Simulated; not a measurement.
# Quasiparticle gap of SnSSe/SnSSe (1T multilayer), part 2 of 2

How far does one-shot GW move the PBE gap of SnSSe/SnSSe (1T multilayer)?

PBE, then G0W0 on it, plane waves, PAW. Known limits of the many-body steps: not at the basis limit; coarse mesh for a sheet; no spin-orbit coupling.

So far. Step 3 (The PBE band structure): The gap is indirect, with the least direct gap 0.37 eV higher.

## Step 4: G0W0 on the 6×6×1 mesh

Now the one-shot GW correction: screening in the RPA, then the self-energy of the levels asked for. This step takes PAW set soft_1 files.

This step: G0W0 on PBE, plane waves, PAW; PAW set soft_1.

Input file input.yaml:

```yaml
crystal:
  lattice:
    - [3.7538107982, 0.0, 0.0]
    - [-1.8769053991, 3.2508955122, 0.0]
    - [0.0, 0.0, 41.2]
  atoms:
    - { symbol: Sn, position: [0.0, 0.0, 0.4302469674] }
    - { symbol: S, position: [0.3333333333, 0.6666666667, 0.4656831609] }
    - { symbol: Se, position: [0.6666666667, 0.3333333333, 0.391043092] }
    - { symbol: Sn, position: [0.0, 0.0, 0.5735173922] }
    - { symbol: S, position: [0.3333333333, 0.6666666667, 0.608956908] }
    - { symbol: Se, position: [0.6666666667, 0.3333333333, 0.5343560143] }
  periodic: [true, true, false]
kpoints:
  mp_grid: { grid: [6, 6, 1] }
hamiltonian:
  xc: pbe
  pseudopotentials: { kind: paw, paw: { folder: soft_1 } }
scf:
  occupations: { method: fixed }
  convergence: { dr2_threshold: 1.0e-10 }
gw:
  n_empty_bands: 598
  ecut_chi: 65.0
  qp_bands: [v2, c2]
  qp_kpoints: band_edges
  screening: { model: contour_deformation }
```

Started as:

```sh
$ dft run input.yaml --threads 4 --pin off --max-ram 17510MiB --backend cpu --events-out ev --progress --plain --runs-dir out
```

Numbers of over 12 decimals in the logs are rounded to 6 here.

Log:

```text
[...]
Crystal: 6 atoms, lattice volume = 502.774 Å³
Basis set: ecut = 420 eV, 9893 PW (Γ)
Bands: 44, of which v1, the nominal top of the filled ones, is band 36 counted from 1 (35 counted from 0)
Symmetry: 6 space group operations
[...]
k-points: 7 of 36 (time reversal used)
[...]
SCF iter   1: F=—  HF=-24793.675390 eV  |F-HF|=—  |Δ(HF+E_count)|=         —  Δρ=1.90e-2  dr2=2.94e0  ethr=3.10e-3  ⟨swp⟩=7.1  Hψ=1246  notcnv=0  defer=42
[...]
SCF iter  16: F=-24792.876062 eV  HF=-24792.876062 eV  |F-HF|=5.82e-11  |Δ(HF+E_count)|=  8.37e-11  Δρ=3.66e-8  dr2=1.26e-11  ethr=1.00e-12  ⟨swp⟩=22.9  Hψ=2002  notcnv=0
SCF 1 converged in 16 iterations: F = -24792.876062 eV  dr2 = 1.26e-11
[...]
G₀W₀ screening: q 1/7
[... further progress lines ...]
SCF converged after 16 iterations
Free energy (F): -24792.876062 eV
[...]
Internal energy: -24792.876062 eV  (E = F + TS)
E sigma→0 (E₀):  -24792.876062 eV
Fermi energy:    -6.116154 eV
[...]
--- Band table (eV; the first three rows and the last of 7) ---
  k-point 0: bands = [... 32 lower, -6.2835, -6.2835, -6.1162, -6.1162, -4.6998, -3.9076, -2.9820, -2.7159, ... 4 higher]
  k-point 1: bands = [... 32 lower, -7.3090, -6.5489, -6.3870, -6.1634, -4.0116, -3.6980, -2.2187, -1.8498 (-1.8497°), ... 4 higher]
  k-point 2: bands = [... 32 lower, -7.2342, -6.7279, -6.6598, -6.3709, -4.8777, -4.4978, -1.9829, -1.6681, ... 4 higher]
  k-point 6: bands = [... 32 lower, -7.5736, -7.4115, -6.8464, -6.7220, -4.5349, -3.8686, -1.1266, -1.0185, ... 4 higher]
  ° read free of the cell's end (the report's vacuum.weakly_bound_levels)
--- G₀W₀: contour deformation, 7 samples at zero and on the imaginary axis and 2 off it, 36 q-points, 598 empty bands' worth ---
  eigenvalues of the whole cell's RPA ε∞ on this k-mesh (on a slab, of 1 + 4πα/V) = 1.2444, 3.9335, 3.9335; static W/v taken at q = 0 is 0.422454
  gw.qp_kpoints: band_edges: 6 of 7 stored k-points solved, in 1 pass; an edge of the gap read off the rows below is read off those points alone
    valence top: of the k-points left out ik 5 came nearest to being solved in a further pass, in band 36 (counted from 1, as in the quasiparticle table): it holds the edge there only if its correction is more favourable than any solved in that band by at least 0.533 eV; those differ by 0.055 eV
    conduction bottom: of the k-points left out ik 5 came nearest to being solved in a further pass, in band 37 (counted from 1, as in the quasiparticle table): it holds the edge there only if its correction is more favourable than any solved in that band by at least 0.815 eV; those differ by 0.146 eV
    ik  band        ε_KS         Σx   Σc(E_QP)       V_xc       Z   E_QP_lin       E_QP  E_QP is
     0    35     -6.1162   -17.6382     1.7270   -15.5677  0.7273    -6.4637    -6.4597  root
     0    36     -6.1162   -17.6382     1.7270   -15.5677  0.7273    -6.4637    -6.4597  root
     0    37     -4.6998   -11.5145    -2.8813   -14.9217  0.7602    -4.1669    -4.1739  root
     0    38     -3.9076   -11.6645    -3.1337   -15.3902  0.7478    -3.3010    -3.3155  root
     1    35     -6.3870   -17.6121     1.8007   -15.4686  0.7190    -6.7339    -6.7297  root
     1    36     -6.1634   -17.7049     1.7682   -15.6061  0.7235    -6.4976    -6.4939  root
     1    37     -4.0116   -11.7017    -3.1760   -15.4852  0.7380    -3.3908    -3.4040  root
     1    38     -3.6980   -11.8399    -3.2723   -15.7434  0.7320    -3.0518    -3.0668  root
     2    35     -6.6598   -17.5637     1.9426   -15.2622  0.7124    -7.0241    -7.0186  root
     2    36     -6.3709   -17.7022     1.8665   -15.4929  0.7182    -6.7180    -6.7137  root
     2    37     -4.8777   -11.0425    -2.9124   -14.4706  0.7477    -4.3546    -4.3621  root
     2    38     -4.4978   -10.7861    -3.1205   -14.4479  0.7444    -3.9469    -3.9565  root
     3    35     -6.7941   -17.5497     2.0083   -15.1748  0.7081    -7.1669    -7.1607  root
     3    36     -6.4840   -17.6972     1.9151   -15.4315  0.7155    -6.8395    -6.8346  root
     3    37     -5.3038   -10.9284    -2.7758   -14.1800  0.7498    -4.8224    -4.8280  root
     3    38     -4.9922   -11.0596    -2.8081   -14.3550  0.7482    -4.4985    -4.5048  root
     4    35     -6.7598   -17.1955     2.0743   -14.7253  0.7102    -7.1632    -7.1556  root
     4    36     -6.4003   -17.6904     1.9993   -15.3341  0.7178    -6.7618    -6.7573  root
     4    37     -4.0080   -11.8219    -3.2332   -15.6769  0.7296    -3.3698    -3.3862  root
     4    38     -3.8098   -11.7992    -3.2451   -15.6712  0.7297    -3.1641    -3.1830  root
     6    35     -6.8464   -17.5356     2.2725   -14.8793  0.7010    -7.2368    -7.2302  root
     6    36     -6.7220   -17.4052     2.0138   -15.0059  0.7144    -7.1138    -7.1075  root
     6    37     -4.5349   -10.8861    -3.0425   -14.4782  0.7411    -3.9756    -3.9853  root
     6    38     -3.8686   -11.4717    -3.3762   -15.4769  0.7235    -3.2170    -3.2396  root
```

Wall time 19 min (4 threads of Arm Neoverse V1, shared host); peak memory 8.1 GiB; 73 min of CPU time.

Numbers from this step:

```yaml
bands_summed: 634
plane_waves_in_the_screening_matrix: 637
q_points_in_the_mesh: 36
g0w0_gap_on_the_mesh: 1.632 eV
k_of_the_valence_top: 0, 0, 0
k_of_the_conduction_bottom: 0, -0.5, 0
starting_gap_on_the_mesh: 0.8123 eV
z_at_the_valence_top: 0.7273
z_at_the_conduction_bottom: 0.7498
least_direct_g0w0_gap_on_the_computed_points: 2.007 eV
```

The gap on the mesh goes from 0.81 eV to 1.63 eV, a correction of +0.82 eV. Between the two edge states, bare exchange in place of the xc potential would open the gap by 5.32 eV, and correlation takes back 4.50 eV.

Limits: finite bands, cutoff and mesh; coarse mesh for a sheet; no spin-orbit coupling. v1 is the top filled band, c1 the lowest empty one. Levels before and after the correction, in eV, zero at the valence-band top of each column:

|  | conduction bottom | valence top |
| --- | --- | --- |
| Kohn-Sham | 0.81 | 0.00 |
| G0W0 | 1.63 | 0.00 |

|  | level | occupation | energy (eV) |
| --- | --- | --- | --- |
| Kohn-Sham | Γ v2-v1 | 2 | 0.000 |
| Kohn-Sham | Γ c1 | 0 | 1.416 |
| Kohn-Sham | Γ c2 | 0 | 2.209 |
| Kohn-Sham | (0 -0.5 0) v2 | 2 | -0.678 |
| Kohn-Sham | (0 -0.5 0) v1 | 2 | -0.368 |
| Kohn-Sham | (0 -0.5 0) c1 | 0 | 0.812 |
| Kohn-Sham | (0 -0.5 0) c2 | 0 | 1.124 |
| G0W0 | Γ v2-v1 | 2 | 0.000 |
| G0W0 | Γ c1 | 0 | 2.286 |
| G0W0 | Γ c2 | 0 | 3.144 |
| G0W0 | (0 -0.5 0) v2 | 2 | -0.701 |
| G0W0 | (0 -0.5 0) v1 | 2 | -0.375 |
| G0W0 | (0 -0.5 0) c1 | 0 | 1.632 |
| G0W0 | (0 -0.5 0) c2 | 0 | 1.955 |

The parts of the quasiparticle energy at the two band edges (eV; QP = start + Σx + Σc − Vxc):

| run | edge | start | Σx | Σc | Vxc | Z | QP |
| --- | --- | --- | --- | --- | --- | --- | --- |
| G0W0 | valence top | -6.12 | -17.64 | 1.73 | -15.57 | 0.73 | -6.46 |
| G0W0 | conduction bottom | -5.30 | -10.93 | -2.78 | -14.18 | 0.75 | -4.83 |

## Step 5: Spin-orbit coupling

The many-body steps leave out spin-orbit coupling, so its effect is taken from a two-component run, with twice the bands.

This step: DFT, PBE with spin-orbit coupling, plane waves, PAW; PAW set soft_1.

input.yaml, as its differences from that of step 4:

```diff
@@ -15,13 +15,21 @@
   mp_grid: { grid: [6, 6, 1] }
+  band_path:
+    path:
+      - [0.0, 0.0, 0.0]
+      - [0.5, 0.0, 0.0]
+      - [0.3333333333, 0.3333333333, 0.0]
+      - [0.05, 0.0, 0.0]
+    npoints: 1
 hamiltonian:
   xc: pbe
-  pseudopotentials: { kind: paw, paw: { folder: soft_1 } }
+  pseudopotentials: { kind: paw_fr, paw: { folder: soft_1 } }
 scf:
-  occupations: { method: fixed }
-  convergence: { dr2_threshold: 1.0e-10 }
-gw:
-  n_empty_bands: 598
-  ecut_chi: 65.0
-  qp_bands: [v2, c2]
-  qp_kpoints: band_edges
-  screening: { model: contour_deformation }
+  occupations: { method: fermi_dirac, width: 0.02 }
+  n_extra_bands: 12
+magnetization:
+  noncollinear: true
+  spin_orbit: true
+output:
+  eigenvalues: true
+  forces: true
+  stress: true
```

Log:

```text
[...]
non-collinear run that drives no moment, with spin-orbit: no starting moment large enough to seed its density (crystal.atoms[].spin), no starting occupations that ask for one, no magnetisation constraint and no magnetic field, so the semilocal B_xc is pinned to zero
Crystal: 6 atoms, lattice volume = 502.774 Å³
Basis set: ecut = 420 eV, 9893 PW (Γ), exchange–correlation on 54×54×576 points (8 copies of the dense FFT grid, shifted against one another)
Bands: 84, of which v1, the nominal top of the filled ones, is band 72 counted from 1 (71 counted from 0)
Symmetry: 6 space group operations + 6 with time reversal
[...]
k-points: 7 of 36 (time reversal used)
Projection manifold: j_resolved (fully-relativistic pseudo-atomic orbitals)
[...]
SCF iter   1: F=—  HF=-24798.276283 eV  |F-HF|=—  |Δ(HF+E_count)|=         —  Δρ=1.90e-2  dr2=2.94e0  dr2_m=0.00e0 (ungated)  ethr=3.10e-3  |M|=0.00e0 ∫|m|=0.00e0 μB  |m|>n=0.0e0 m-floor=0.0e0 τ_xc=0.0e0  β_m=0.30  ⟨swp⟩=13.6  Hψ=4001  notcnv=0  defer=1
[...]
spin=Noncollinear: Resta preconditioning applied to the charge; magnetization (m_x, m_y, m_z) channels mix plain (no charge-response kernel on spin).
SCF iter   2: F=—  HF=-24797.624426 eV  |F-HF|=—  |Δ(HF+E_count)|=   6.52e-1  Δρ=1.11e-2  dr2=7.68e-1  dr2_m=0.00e0 (ungated)  ethr=3.10e-3  |M|=0.00e0 ∫|m|=0.00e0 μB  |m|>n=0.0e0 m-floor=0.0e0 τ_xc=0.0e0  β_m=0.40  ⟨swp⟩=3.6  Hψ=930  notcnv=0  defer=48
[...]
SCF iter  11: F=-24797.493342 eV  HF=-24797.493342 eV  |F-HF|=2.63e-8  |Δ(HF+E_count)|=   6.08e-7  Δρ=2.29e-6  dr2=5.47e-8  dr2_m=0.00e0 (ungated)  ethr=1.39e-10  |M|=0.00e0 ∫|m|=0.00e0 μB  |m|>n=0.0e0 m-floor=0.0e0 τ_xc=0.0e0  ⟨swp⟩=21.0  Hψ=3871  notcnv=0
SCF 1 converged in 11 iterations: F = -24797.493342 eV  dr2 = 5.47e-8
[...]
SCF converged after 11 iterations
Magnetization: |M| = 0.0000 μB,  M = (+0.0000, +0.0000, +0.0000) μB
Absolute magnetization: 0.0000 μB (∫|m|)
  site 0: m = (+0.0000, +0.0000, +0.0000) μB, |m| = 0.0000 μB  (R = 1.08 Å)
  site 1: m = (+0.0000, +0.0000, +0.0000) μB, |m| = 0.0000 μB  (R = 1.08 Å)
  site 2: m = (+0.0000, +0.0000, +0.0000) μB, |m| = 0.0000 μB  (R = 1.11 Å)
  site 3: m = (+0.0000, +0.0000, +0.0000) μB, |m| = 0.0000 μB  (R = 1.08 Å)
  site 4: m = (+0.0000, +0.0000, +0.0000) μB, |m| = 0.0000 μB  (R = 1.08 Å)
  site 5: m = (+0.0000, +0.0000, +0.0000) μB, |m| = 0.0000 μB  (R = 1.11 Å)
Free energy (F): -24797.493342 eV
[...]
Internal energy: -24797.493342 eV  (E = F + TS)
E sigma→0 (E₀):  -24797.493342 eV
Fermi energy:    -5.645678 eV
[...]
--- Forces (eV/Å), atoms counted from 1 ---
  atom   1  Sn    -0.00000000    -0.00000000    -0.05543273
  atom   2  S      0.00000000     0.00000000    -0.02593974
  atom   3  Se    -0.00000000    -0.00000000    -0.09991510
  atom   4  Sn     0.00000000    -0.00000000     0.07696089
  atom   5  S      0.00000000     0.00000000     0.07802004
  atom   6  Se     0.00000000    -0.00000000     0.02628507
  max |Σ_I F_I| component: 2.16e-5 eV/Å
--- 2D stress c σ (N/m, compression-positive) ---
        2.382688       0.000000       0.000000
        0.000000       2.382688       0.000000
        0.000000       0.000000       0.000000
  P = ½ c Tr σ = 2.3827 N/m
--- Band table (eV; the first three rows and the last of 7) ---
  k-point 0: bands = [... 68 lower, -6.1412, -6.1412, -5.9741, -5.9741, -4.6884, -4.6884, -3.8957, -3.8957, ... 8 higher]
  k-point 1: bands = [... 68 lower, -6.3744, -6.3679, -6.1510, -6.1329, -4.0323, -3.9869, -3.7185, -3.6665, ... 8 higher]
  k-point 2: bands = [... 68 lower, -6.6503, -6.6416, -6.3539, -6.3519, -4.8888, -4.8552, -4.5075, -4.4751, ... 8 higher]
  k-point 6: bands = [... 68 lower, -6.9155, -6.7981, -6.7190, -6.6981, -4.5640, -4.4967, -3.9008, -3.8246, ... 8 higher]
  ° read free of the cell's end (the report's vacuum.weakly_bound_levels)
```

The job ended after 62 s (4 threads; peak memory 3.1 GiB).

This step gave:

| Item | Value |
| --- | --- |
| gap | 0.6787 eV |
| valence top at | Γ |
| conduction bottom at | M |
| least direct gap | 1.179 eV |
| cell height | 41.2 Å |
| thickness between outer atoms | 8.978 Å |
| ionisation potential (top face) | 6.245 eV |
| electron affinity (top face) | 5.566 eV |

The gap stands −0.13 eV against PBE.

With spin-orbit coupling the PBE gap goes from 0.812 eV to 0.679 eV, a change of −0.133 eV, read at the same corners and edge points and on the mesh. Added to the G0W0 gap, 1.631 eV, it gives 1.498 eV.

## Step 6: What came out

```yaml
pbe_gap: 0.81 eV, indirect
g0w0_gap_on_the_mesh: 1.63 eV, from k = Γ to k = (0.000, -0.500, 0.000)
with_the_spin_orbit_change: 1.50 eV
gw_settings: 6×6×1 mesh, 598 empty bands, screening to 65 eV, PAW set soft_1 files
known_limits: not at the basis limit; coarse mesh for a sheet
```

In words: The correction moves the gap on the mesh from 0.81 eV to 1.63 eV (+0.82 eV): the valence edge shifts by −0.34 eV and the conduction edge by +0.48 eV on the run's own scale; in a sheet such absolute shifts are far from their band limit. Z is 0.73 and 0.75 at the edges, as usual for well-defined quasiparticles. The GW step took 19 min, about 65 times the 17 s of the PBE step. The run is at finite bands, cutoff and mesh; with a second rung (282 bands and 36 eV gave 1.61 eV, 634 bands and 65 eV 1.63 eV), a line in one over the bands estimates the limit at 1.65 eV on this mesh. The mesh in the plane is coarse for a sheet; gap and any exciton binding can still move on denser ones.

[Paths, hosts, dates, memory and timing lines, banners, echoed tables and standing remarks are left out of the program output.]

[Logs are printed without paths, hosts, clocks, repeated set-up lines and the standing remarks that a program may print on its own settings, such as how far it seeks lower states.]

[Runs of the session that timed out or met a known fault of the program may be left out.]

[Cells called generated may have been cut or substituted from an entry of the Crystallography Open Database or the Materials Project.]

[Hosts, paths, dates, database ids (printed as entryN), source tags and the programs' standing remarks are cut or masked in the printed files.]
